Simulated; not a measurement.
## Band gap of SnSe2/SnSe2/SnSe2 (1T multilayer) from density functionals to GW

Aim: the gap of SnSe2/SnSe2/SnSe2 (1T multilayer) at several levels of theory on one structure, with the time that each takes.

Calculated with an electronic-structure code; density functionals, hybrids and G0W0, plane waves, PAW.

## 1. The structure

The cell holds 9 atoms: 3 Sn and 6 Se. Its edges and angles: a = 3.839 Å, b = 3.839 Å, c = 53.500 Å, α = 90.0°, β = 90.0°, γ = 120.0°. It derives from Se2Sn1. Regions: layer 1 (SnSe2), 3 atoms (1 Sn and 2 Se); layer 2 (SnSe2), 3 atoms (1 Sn and 2 Se); layer 3 (SnSe2), 3 atoms (1 Sn and 2 Se). Vacuum lies along c.

The structure was relaxed with PBE-D3(BJ). At the settings of the band run the largest force is still 0.10 eV/Å. The runs that relaxed it are not among those shown. The Coulomb interaction is cut off across the vacuum.

The logs state that the PAW files were generated under PBE.

## 2. PBE on the 6×6×1 mesh

Levels along a band path and on the mesh show where this functional puts the band edges.

This step: DFT, PBE, plane waves, PAW; PAW set soft_1.

The input, input.yaml:

```yaml
crystal:
  lattice:
    - [3.839242857, 0.0, 0.0]
    - [-1.9196214285, 3.3248818455, 0.0]
    - [0.0, 0.0, 53.5]
  atoms:
    - { symbol: Sn, position: [0.0, 0.0, 0.3879636365] }
    - { symbol: Se, position: [0.3333333333, 0.6666666667, 0.4177533485] }
    - { symbol: Se, position: [0.6666666667, 0.3333333333, 0.3581780851] }
    - { symbol: Sn, position: [0.0, 0.0, 0.5] }
    - { symbol: Se, position: [0.3333333333, 0.6666666667, 0.5297559054] }
    - { symbol: Se, position: [0.6666666667, 0.3333333333, 0.4702440946] }
    - { symbol: Sn, position: [0.0, 0.0, 0.6120363635] }
    - { symbol: Se, position: [0.3333333333, 0.6666666667, 0.6418219149] }
    - { symbol: Se, position: [0.6666666667, 0.3333333333, 0.5822466515] }
  periodic: [true, true, false]
kpoints:
  mp_grid: { grid: [6, 6, 1] }
  band_path:
    path:
      - [0, 0, 0]
      - [0.5, 0, 0]
      - [0.3333333333333, 0.3333333333333, 0]
      - [0, 0, 0]
    npoints: 10
hamiltonian:
  xc: pbe
  pseudopotentials: { kind: paw, paw: { folder: soft_1 } }
scf:
  occupations: { method: fermi_dirac, width: 0.02 }
  n_extra_bands: 7
output:
  eigenvalues: true
  forces: true
  stress: true
  write_density: true
  write_potential: true
  elf: true
  volumetric_format: npy
```

Launch:

```
> dft run input.yaml --threads 3 --pin off --max-ram 92160MiB --backend cuda --events-out ev --progress --plain --runs-dir out --devices 1 --max-vram 13GiB
```

Numbers of over 12 decimals in the logs are rounded to 6 here.

What it wrote:

```text
scf.n_extra_bands = 7 over 69 filled bands (N_el = 138.0): the run solves 76 bands
GPUs: using 1 of 1 available (devices: 1).
Engine: dft, x86_64-unknown-linux-gnu
Pseudopotentials: kind: paw
Pseudopotential: Sn, paw, valence charge 14, recommended cutoff 420 eV (normal), soft_1/Sn.paw
Pseudopotential: Se, paw, valence charge 16, recommended cutoff 420 eV (normal), soft_1/Se.paw
Functional definition: PBE
  parameter kappa = 0.804
  parameter beta = 0.066725
  exchange = pbe_x(kappa = kappa, mu = beta*pi^2/3)
  correlation = pbe_c(beta = beta)
device memory: the entry about to start is reckoned to put 6.7 GiB on a device that reports 39.3 GiB free (of which the cap on the GPU budget leaves the run 13.0 GiB)
GPU FFT provider: cuFFT
GPU libraries: cuBLAS 13.8.2, cuFFT 12.4.0, cuSOLVER 12.3.4
Crystal: 9 atoms, lattice volume = 682.929 Å³
Basis set: ecut = 420 eV, 13307 PW (Γ), exchange–correlation on 54×54×720 points (8 copies of the dense FFT grid, shifted against one another)
Bands: 76, of which v1, the nominal top of the filled ones, is band 69 counted from 1 (68 counted from 0)
Symmetry: 12 space group operations
Space group: P-3m1 (ITA 164), of the structure as read, at distance tolerance 8.8e-5 Å
k-points: 7 of 36
Non-local potential: Sn, projectors of the file, l = 0: 2, l = 1: 2, l = 2: 2, l = 3: 1
Non-local potential: Se, projectors of the file, l = 0: 2, l = 1: 2, l = 2: 3, l = 3: 1
PAW form: soft (Blöchl's): semilocal exchange-correlation on the pseudo side does not see the compensation charge
PAW one-centre angular grid: Sn, 590 points (default); XC on 64 Gauss nodes
PAW one-centre angular grid: Se, 590 points (default); XC on 64 Gauss nodes
Initial density: superposition of atomic densities (neutral atoms: chi_scale 0, normalization atom)
Initial wavefunctions: pseudopotential atomic-orbital guess
GPU buffer pool allocated for 262440 grid points (all kernels)
GPU transforms: local potential and band sums: pruned to the plane-wave sphere, on 25×25×360
Functional: x = pbe(κ = 0.804, μ = 0.219515), c = pbe(β = 0.066725)
iter 1 solved again at ethr=2.16e-3 eV; its pass at ethr=3.10e-3 eV (dr2=2.99e0 eV) is discarded
SCF iter   1: F=—  HF=-50891.089540 eV  |F-HF|=—  |Δ(HF+E_count)|=         —  Δρ=1.72e-2  dr2=3.01e0  ethr=2.16e-3  ⟨swp⟩=1.7  Hψ=3314  notcnv=0
preconditioner: auto → Resta (q_TF=auto, 2.090 Å⁻¹)  ε∞=1.8  [insulator: Δε(μ)=0.979 eV  Ē_g=14.226 eV  σ=0.020 eV  W_gap=1.00  n_scr=124 (ndim 8)  ℏωp=12.5 eV  f_vac=0.653  D(μ)=0.00/eV (n_scr^D=0)  ε∞_Penn≈1.8  vacuum switching on, ρ_ref=1.5e-2 e/Å³]
SCF iter   2: F=—  HF=-50890.337719 eV  |F-HF|=—  |Δ(HF+E_count)|=   7.52e-1  Δρ=7.61e-3  dr2=3.74e-1  ethr=2.16e-3  ⟨swp⟩=4.4  Hψ=966  notcnv=0
SCF iter   3: F=—  HF=-50890.300906 eV  |F-HF|=—  |Δ(HF+E_count)|=   3.68e-2  Δρ=3.86e-3  dr2=9.76e-2  ethr=2.71e-4  ⟨swp⟩=3.4  Hψ=939  notcnv=0  defer=10
SCF iter   4: F=—  HF=-50890.331988 eV  |F-HF|=—  |Δ(HF+E_count)|=   3.11e-2  Δρ=1.91e-3  dr2=3.59e-1  ethr=7.07e-5  ⟨swp⟩=4.9  Hψ=907  notcnv=0  defer=10  recentre
SCF iter   5: F=—  HF=-50890.301782 eV  |F-HF|=—  |Δ(HF+E_count)|=   3.02e-2  Δρ=8.09e-4  dr2=1.83e-2  ethr=7.07e-5  ⟨swp⟩=4.0  Hψ=843  notcnv=0  defer=10
SCF iter   6: F=—  HF=-50890.301054 eV  |F-HF|=—  |Δ(HF+E_count)|=   7.29e-4  Δρ=1.71e-4  dr2=1.61e-4  ethr=1.33e-5  ⟨swp⟩=3.0  Hψ=829  notcnv=0  defer=10
SCF iter   7: F=—  HF=-50890.301108 eV  |F-HF|=—  |Δ(HF+E_count)|=   5.49e-5  Δρ=6.61e-5  dr2=4.34e-5  ethr=1.17e-7  ⟨swp⟩=3.4  Hψ=1177  notcnv=0  defer=10
SCF iter   8: F=—  HF=-50890.301533 eV  |F-HF|=—  |Δ(HF+E_count)|=   4.25e-4  Δρ=2.92e-5  dr2=1.02e-5  ethr=3.14e-8  ⟨swp⟩=2.7  Hψ=762  notcnv=0  defer=10
SCF iter   9: F=—  HF=-50890.301536 eV  |F-HF|=—  |Δ(HF+E_count)|=   2.63e-6  Δρ=5.58e-6  dr2=4.41e-7  ethr=7.40e-9  ⟨swp⟩=3.0  Hψ=828  notcnv=0  defer=10
SCF iter  10: F=-50890.301536 eV  HF=-50890.301536 eV  |F-HF|=4.58e-8  |Δ(HF+E_count)|=   2.04e-7  Δρ=2.22e-6  dr2=3.05e-8  ethr=7.25e-11  ⟨swp⟩=23.9  Hψ=6080  notcnv=0
SCF 1 converged in 10 iterations: F = -50890.301536 eV  dr2 = 3.05e-8
[...]
device memory: the entry about to start is reckoned to put 4.9 GiB on a device that reports 34.2 GiB free (of which the cap on the GPU budget leaves the run 13.0 GiB)
NSCF: frozen V_eff on 31 k-points
SCF converged after 10 iterations
Free energy (F): -50890.301536 eV
Harris-Foulkes:  -50890.301536 eV  (|F-HF|=4.58e-8)
Internal energy: -50890.301536 eV  (E = F + TS)
E sigma→0 (E₀):  -50890.301536 eV
Fermi energy:    -5.579003 eV
--- Per-component energies (eV) ---
  E_band       = -4502.951000
  E_kinetic    = 1168.792223
  E_local      = -1032231.884117  (includes V_loc(G=0)·N_el)
  E_nonlocal   = -1690.787737
  E_hartree    = 515570.338061
  E_xc         = -886.082118
  E_vxc        = -780.653640  (∫ρ·V_xc dr)
  E_paw        = -25895.115231  (= ΣΔE_a)
  E_vpaw       = -2109.066176  (= ΣTr[D̂ρ^β])
  E_aug_tail   = -0.001394  (compensation charges beyond the density's cutoff)
  E_ewald      = 493074.438778
  E_smearing   = -0.000000  (= −TS)
  E_closure    = -0.000000  (closes the sum)
  Σ components = -50890.301536   (vs F -50890.301536, Δ=0.00e0)
--- Forces (eV/Å), atoms counted from 1 ---
  atom   1  Sn    -0.00000000     0.00000000    -0.06768813
  atom   2  Se    -0.00000000     0.00000000    -0.02583247
  atom   3  Se     0.00000000    -0.00000000    -0.09690704
  atom   4  Sn     0.00000000     0.00000000     0.00000000
  atom   5  Se    -0.00000000     0.00000000    -0.00750867
  atom   6  Se     0.00000000    -0.00000000     0.00750867
  atom   7  Sn     0.00000000    -0.00000000     0.06768813
  atom   8  Se     0.00000000     0.00000000     0.09690704
  atom   9  Se     0.00000000    -0.00000000     0.02583247
  max |Σ_I F_I| component: 1.39e-17 eV/Å
--- 2D stress c σ (N/m, compression-positive) ---
        3.849076       0.000000       0.000000
        0.000000       3.849076       0.000000
        0.000000       0.000000       0.000000
  P = ½ c Tr σ = 3.8491 N/m
--- Band table (eV; the first three rows and the last of 7) ---
  k-point 0: bands = [... 65 lower, -6.1022, -6.1022, -6.0415, -6.0415, -4.8006, -4.1708, -3.5981, -2.9387, ... 3 higher]
  k-point 1: bands = [... 65 lower, -6.2106, -6.0396, -6.0070, -5.9279, -4.0158, -3.7966, -3.5913, -2.2522, ... 3 higher]
  k-point 2: bands = [... 65 lower, -6.4763, -6.3351, -6.2464, -6.0734, -4.9679, -4.6279, -4.4040, -1.9795, ... 3 higher]
  k-point 6: bands = [... 65 lower, -6.8673, -6.8673, -6.3429, -6.3429, -4.7623, -4.2439, -3.7311, -1.3038, ... 3 higher]
```

Wall time 10 s (1 × NVIDIA H100 80GB HBM3 (shared by 6 runs) with 3 threads of AMD EPYC 7R13 (Zen 3), shared host); peak memory 1.3 GiB.

Numbers from this step:

```yaml
filled_bands: 69
gap: 0.6446 eV
valence_top_at: k = (0.100, 0.100, 0.000)
conduction_bottom_at: M
least_direct_gap: 0.9270 eV
cell_height: 53.50 Å
thickness_between_outer_atoms: 15.17 Å
ionisation_potential_top_face: 5.888 eV
electron_affinity_top_face: 5.243 eV
```

Over mesh and path the gap is 0.645 eV, from k = (0.100, 0.100, 0.000) to k = (0.500, 0.000, 0.000). The least direct gap found is 0.927 eV, at k = (0.450, 0.000, 0.000).

## 3. PBE+SOC on the 6×6×1 mesh

This run has two-component orbitals with spin-orbit coupling.

This step: DFT, PBE with spin-orbit coupling, plane waves, PAW; PAW set soft_1.

Changes to input.yaml since step 2:

```diff
@@ -20,13 +20,17 @@
     path:
-      - [0, 0, 0]
-      - [0.5, 0, 0]
-      - [0.3333333333333, 0.3333333333333, 0]
-      - [0, 0, 0]
-    npoints: 10
+      - [0.0, 0.0, 0.0]
+      - [0.5, 0.0, 0.0]
+      - [0.3333333333, 0.3333333333, 0.0]
+      - [0.1, 0.1, 0.0]
+      - [0.45, 0.0, 0.0]
+    npoints: 1
 hamiltonian:
   xc: pbe
-  pseudopotentials: { kind: paw, paw: { folder: soft_1 } }
+  pseudopotentials: { kind: paw_fr, paw: { folder: soft_1 } }
 scf:
   occupations: { method: fermi_dirac, width: 0.02 }
-  n_extra_bands: 7
+  n_extra_bands: 14
+magnetization:
+  noncollinear: true
+  spin_orbit: true
 output:
@@ -35,5 +39 @@
   stress: true
-  write_density: true
-  write_potential: true
-  elf: true
-  volumetric_format: npy
```

What it wrote:

```text
[...]
GPUs: using 1 of 1 available (devices: 1).
[...]
non-collinear run that drives no moment, with spin-orbit: no starting moment large enough to seed its density (crystal.atoms[].spin), no starting occupations that ask for one, no magnetisation constraint and no magnetic field, so the semilocal B_xc is pinned to zero
GPU FFT provider: cuFFT
GPU libraries: cuBLAS 13.8.2, cuFFT 12.4.0, cuSOLVER 12.3.4
Crystal: 9 atoms, lattice volume = 682.929 Å³
Basis set: ecut = 420 eV, 13307 PW (Γ), exchange–correlation on 54×54×720 points (8 copies of the dense FFT grid, shifted against one another)
Bands: 152, of which v1, the nominal top of the filled ones, is band 138 counted from 1 (137 counted from 0)
Symmetry: 12 space group operations + 12 with time reversal
[...]
k-points: 7 of 36
[...]
atom   5  Se     0.00000000     0.00000000    -0.00350724
  atom   6  Se     0.00000000    -0.00000000     0.00350724
  atom   7  Sn     0.00000000    -0.00000000     0.06724259
  atom   8  Se     0.00000000     0.00000000     0.10180564
  atom   9  Se     0.00000000    -0.00000000     0.02168294
  max |Σ_I F_I| component: 1.39e-17 eV/Å
--- 2D stress c σ (N/m, compression-positive) ---
        3.930255       0.000000       0.000000
       -0.000000       3.930255       0.000000
        0.000000       0.000000       0.000000
  P = ½ c Tr σ = 3.9303 N/m
--- Band table (eV; the first three rows and the last of 7) ---
  k-point 0: bands = [... 134 lower, -5.9642, -5.9642, -5.9037, -5.9037, -4.7817, -4.7817, -4.1534, -4.1534, ... 10 higher]
  k-point 1: bands = [... 134 lower, -6.0098, -6.0098, -5.8512, -5.8512, -4.0120, -4.0120, -3.7909, -3.7909, ... 10 higher]
  k-point 2: bands = [... 134 lower, -6.2012, -6.2012, -6.0399, -6.0399, -4.9547, -4.9547, -4.6164, -4.6164, ... 10 higher]
  k-point 6: bands = [... 134 lower, -6.3851, -6.3851, -6.2977, -6.2977, -4.7553, -4.7553, -4.2377, -4.2377, ... 10 higher]
[key lines of the parts left out:]
SCF converged after 10 iterations
Magnetization: |M| = 0.0000 μB,  M = (+0.0000, +0.0000, +0.0000) μB
Free energy (F): -50897.720555 eV
Fermi energy:    -5.531914 eV
```

The job ended after 22 s (1 × NVIDIA H100 80GB HBM3 (shared by 6 runs) with 3 threads; peak memory 1.5 GiB; 35 s of CPU time).

Numbers from this step:

| Quantity | Value |
| --- | --- |
| gap | 0.6258 eV |
| valence top at | k = (0.000, 0.167, 0.000) |
| conduction bottom at | M |
| least direct gap | 0.9355 eV |
| cell height | 53.50 Å |
| thickness between outer atoms | 15.17 Å |
| ionisation potential (top face) | 5.851 eV |
| electron affinity (top face) | 5.225 eV |

Over mesh and listed points the gap is 0.626 eV, from k = (0.000, 0.167, 0.000) to k = (0.500, 0.000, 0.000). The least direct gap found is 0.935 eV, at k = (0.450, 0.000, 0.000). PBE+SOC against PBE: 0.626 − 0.645 = −0.019 eV. Mesh, set of files and cutoff are the same, but the valence top lies at another k point, so this need not be the shift of one pair of states. The spin-orbit run sees mesh and listed points alone, so its gap is an upper bound: the coupling can move an edge off these points, and the change over the zone, its sign included where it is small, is not known.

## 4. HSE06 on the 6×6×1 mesh

HSE06 mixes in a quarter of exact exchange at short range.

This step: DFT, HSE06, plane waves, PAW; PAW set soft_1.

Changes to input.yaml since step 3:

```diff
@@ -27,13 +27,12 @@
 hamiltonian:
-  xc: pbe
-  pseudopotentials: { kind: paw_fr, paw: { folder: soft_1 } }
+  xc: hse06
+  pseudopotentials: { kind: paw, paw: { folder: soft_1 } }
 scf:
-  occupations: { method: fermi_dirac, width: 0.02 }
-  n_extra_bands: 14
-magnetization:
-  noncollinear: true
-  spin_orbit: true
+  occupations: { method: fixed }
+  n_extra_bands: 7
 output:
   eigenvalues: true
-  forces: true
-  stress: true
+  write_density: true
+  write_potential: true
+  elf: true
+  volumetric_format: npy
```

What it wrote:

```text
[...]
GPUs: using 1 of 1 available (devices: 1).
[...]
davidson cushion auto → on  (no smearing: the cushion is to keep the highest requested band from converging to the state above it; pin scf.eigensolver.cushion to override)
[...]
GPU FFT provider: cuFFT
GPU libraries: cuBLAS 13.8.2, cuFFT 12.4.0, cuSOLVER 12.3.4
Crystal: 9 atoms, lattice volume = 682.929 Å³
Basis set: ecut = 420 eV, 13307 PW (Γ)
[...]
k-point 0: bands = [... 65 lower, -6.6496, -6.6496, -6.5809, -6.5809, -4.6183, -3.9928, -3.3745, -2.6740, ... 3 higher]
  k-point 1: bands = [... 65 lower, -6.7638, -6.5823, -6.5644, -6.4586, -3.8253, -3.5852, -3.3586, -1.9537, ... 3 higher]
  k-point 2: bands = [... 65 lower, -7.0550, -6.9144, -6.8094, -6.6190, -4.8612, -4.4995, -4.2551, -1.6620, ... 3 higher]
  k-point 6: bands = [... 65 lower, -7.5018, -7.5018, -6.9297, -6.9297, -4.6288, -4.0571, -3.4820, -0.9593, ... 3 higher]
  the weakly bound empty levels are not read free of the cell's end (exact_exchange)
[key lines of the parts left out:]
Free energy (F): -50911.637056 eV
Fermi energy:    -6.458553 eV
```

Elapsed: 1.9 min, on 1 × NVIDIA H100 80GB HBM3 (shared by 6 runs) with 3 threads; peak memory 2.5 GiB; 3.1 min of CPU time.

Numbers from this step:

```
gap                             : 1.272 eV
valence top at                  : k = (0.100, 0.100, 0.000)
conduction bottom at            : M
least direct gap                : 1.562 eV
ionisation potential (top face) : 6.434 eV
electron affinity (top face)    : 5.161 eV
exact-exchange fraction         : 0.25
```

Over mesh and listed points the gap is 1.272 eV, from k = (0.100, 0.100, 0.000) to k = (0.500, 0.000, 0.000). The least direct gap found is 1.562 eV, at k = (0.450, 0.000, 0.000). On the 6×6×1 mesh alone the same run gives 1.297 eV, so that mesh misses an edge of HSE06: 1.297 − 1.272 = +0.025 eV. HSE06 against PBE: 1.272 − 0.645 = +0.627 eV, with the same mesh, files and cutoff, and both edges at the same k points. The program's warnings for this run: xc potential rough in thin density.

## 5. G0W0@PBE, 6×6×1 mesh, 908 empty bands, screening to 70 eV, PAW set soft_1 files

G0W0 replaces the xc potential by a self-energy built once from the orbitals of the start. Levels are corrected in the window of bands that the input names, at points of the mesh.

This step: G0W0 on PBE, plane waves, PAW; PAW set soft_1.

Changes to input.yaml since step 4:

```diff
@@ -18,12 +18,4 @@
   mp_grid: { grid: [6, 6, 1] }
-  band_path:
-    path:
-      - [0.0, 0.0, 0.0]
-      - [0.5, 0.0, 0.0]
-      - [0.3333333333, 0.3333333333, 0.0]
-      - [0.1, 0.1, 0.0]
-      - [0.45, 0.0, 0.0]
-    npoints: 1
 hamiltonian:
-  xc: hse06
+  xc: pbe
   pseudopotentials: { kind: paw, paw: { folder: soft_1 } }
@@ -31,8 +23,8 @@
   occupations: { method: fixed }
-  n_extra_bands: 7
-output:
-  eigenvalues: true
-  write_density: true
-  write_potential: true
-  elf: true
-  volumetric_format: npy
+  convergence: { dr2_threshold: 1.0e-10 }
+gw:
+  n_empty_bands: 908
+  ecut_chi: 70.0
+  qp_bands: [v3, c3]
+  qp_kpoints: band_edges
+  screening: { model: contour_deformation }
```

What it wrote:

```text
GPUs: using 1 of 1 available (devices: 1).
[...]
GPU FFT provider: cuFFT
GPU libraries: cuBLAS 13.8.2, cuFFT 12.4.0, cuSOLVER 12.3.4
Crystal: 9 atoms, lattice volume = 682.929 Å³
Basis set: ecut = 420 eV, 13307 PW (Γ)
Bands: 83, of which v1, the nominal top of the filled ones, is band 69 counted from 1 (68 counted from 0)
Symmetry: 12 space group operations
[...]
k-points: 7 of 36
[...]
1    68     -6.0069   -17.2616     1.7494   -15.2231  0.7191    -6.2992    -6.2960  root
[...]
6    69     -6.3428   -17.1605     1.8798   -14.9643  0.7085    -6.6644    -6.6593  root
     6    70     -4.7622   -10.7920    -2.8885   -13.9917  0.7401    -4.4484    -4.4511  root
     6    71     -4.2438   -11.1230    -3.1335   -14.6466  0.7241    -3.8476    -3.8538  root
     6    72     -3.7310   -11.6700    -3.4457   -15.5443  0.7074    -3.2926    -3.3024  root
[key lines of the parts left out:]
SCF converged after 13 iterations
Free energy (F): -50890.301561 eV
Fermi energy:    -5.927886 eV
```

Elapsed: 63 s, on 1 × NVIDIA H100 80GB HBM3 (shared by 6 runs) with 3 threads; peak memory 3.9 GiB; 1.8 min of CPU time.

This step gave:

| Quantity | Value |
| --- | --- |
| bands summed | 977 |
| plane waves in the screening matrix | 955 |
| G0W0 gap over the corrected points | 1.232 eV |
| k of the valence top | 0, 0.1667, 0 |
| k of the conduction bottom | 0, -0.5, 0 |
| starting gap on the mesh | 0.6848 eV |
| Z at the valence top | 0.7180 |
| Z at the conduction bottom | 0.7424 |
| least direct G0W0 gap over the corrected points | 1.502 eV |

Over all 7 irreducible mesh points the G0W0 gap is 1.232 eV, from k = (0.000, 0.167, 0.000) to k = (0.000, -0.500, 0.000). The PBE gap of this run on the mesh is 0.685 eV. The two states that bound the G0W0 gap lie that far apart at the start, so the correction of the gap is 1.232 − 0.685 = +0.547 eV.

(Part 1 of 2 ends here.)

[Paths, hosts, dates, memory and timing lines, banners, echoed tables and standing remarks are left out of the program output.]

[Logs are printed without paths, hosts, clocks, repeated set-up lines and the standing remarks that a program may print on its own settings, such as how far it seeks lower states.]

[Runs of the session that timed out or met a known fault of the program may be left out.]

[Cells called generated may have been cut or substituted from an entry of the Crystallography Open Database or the Materials Project.]

[Hosts, paths, dates, database ids (printed as entryN), source tags and the programs' standing remarks are cut or masked in the printed files.]
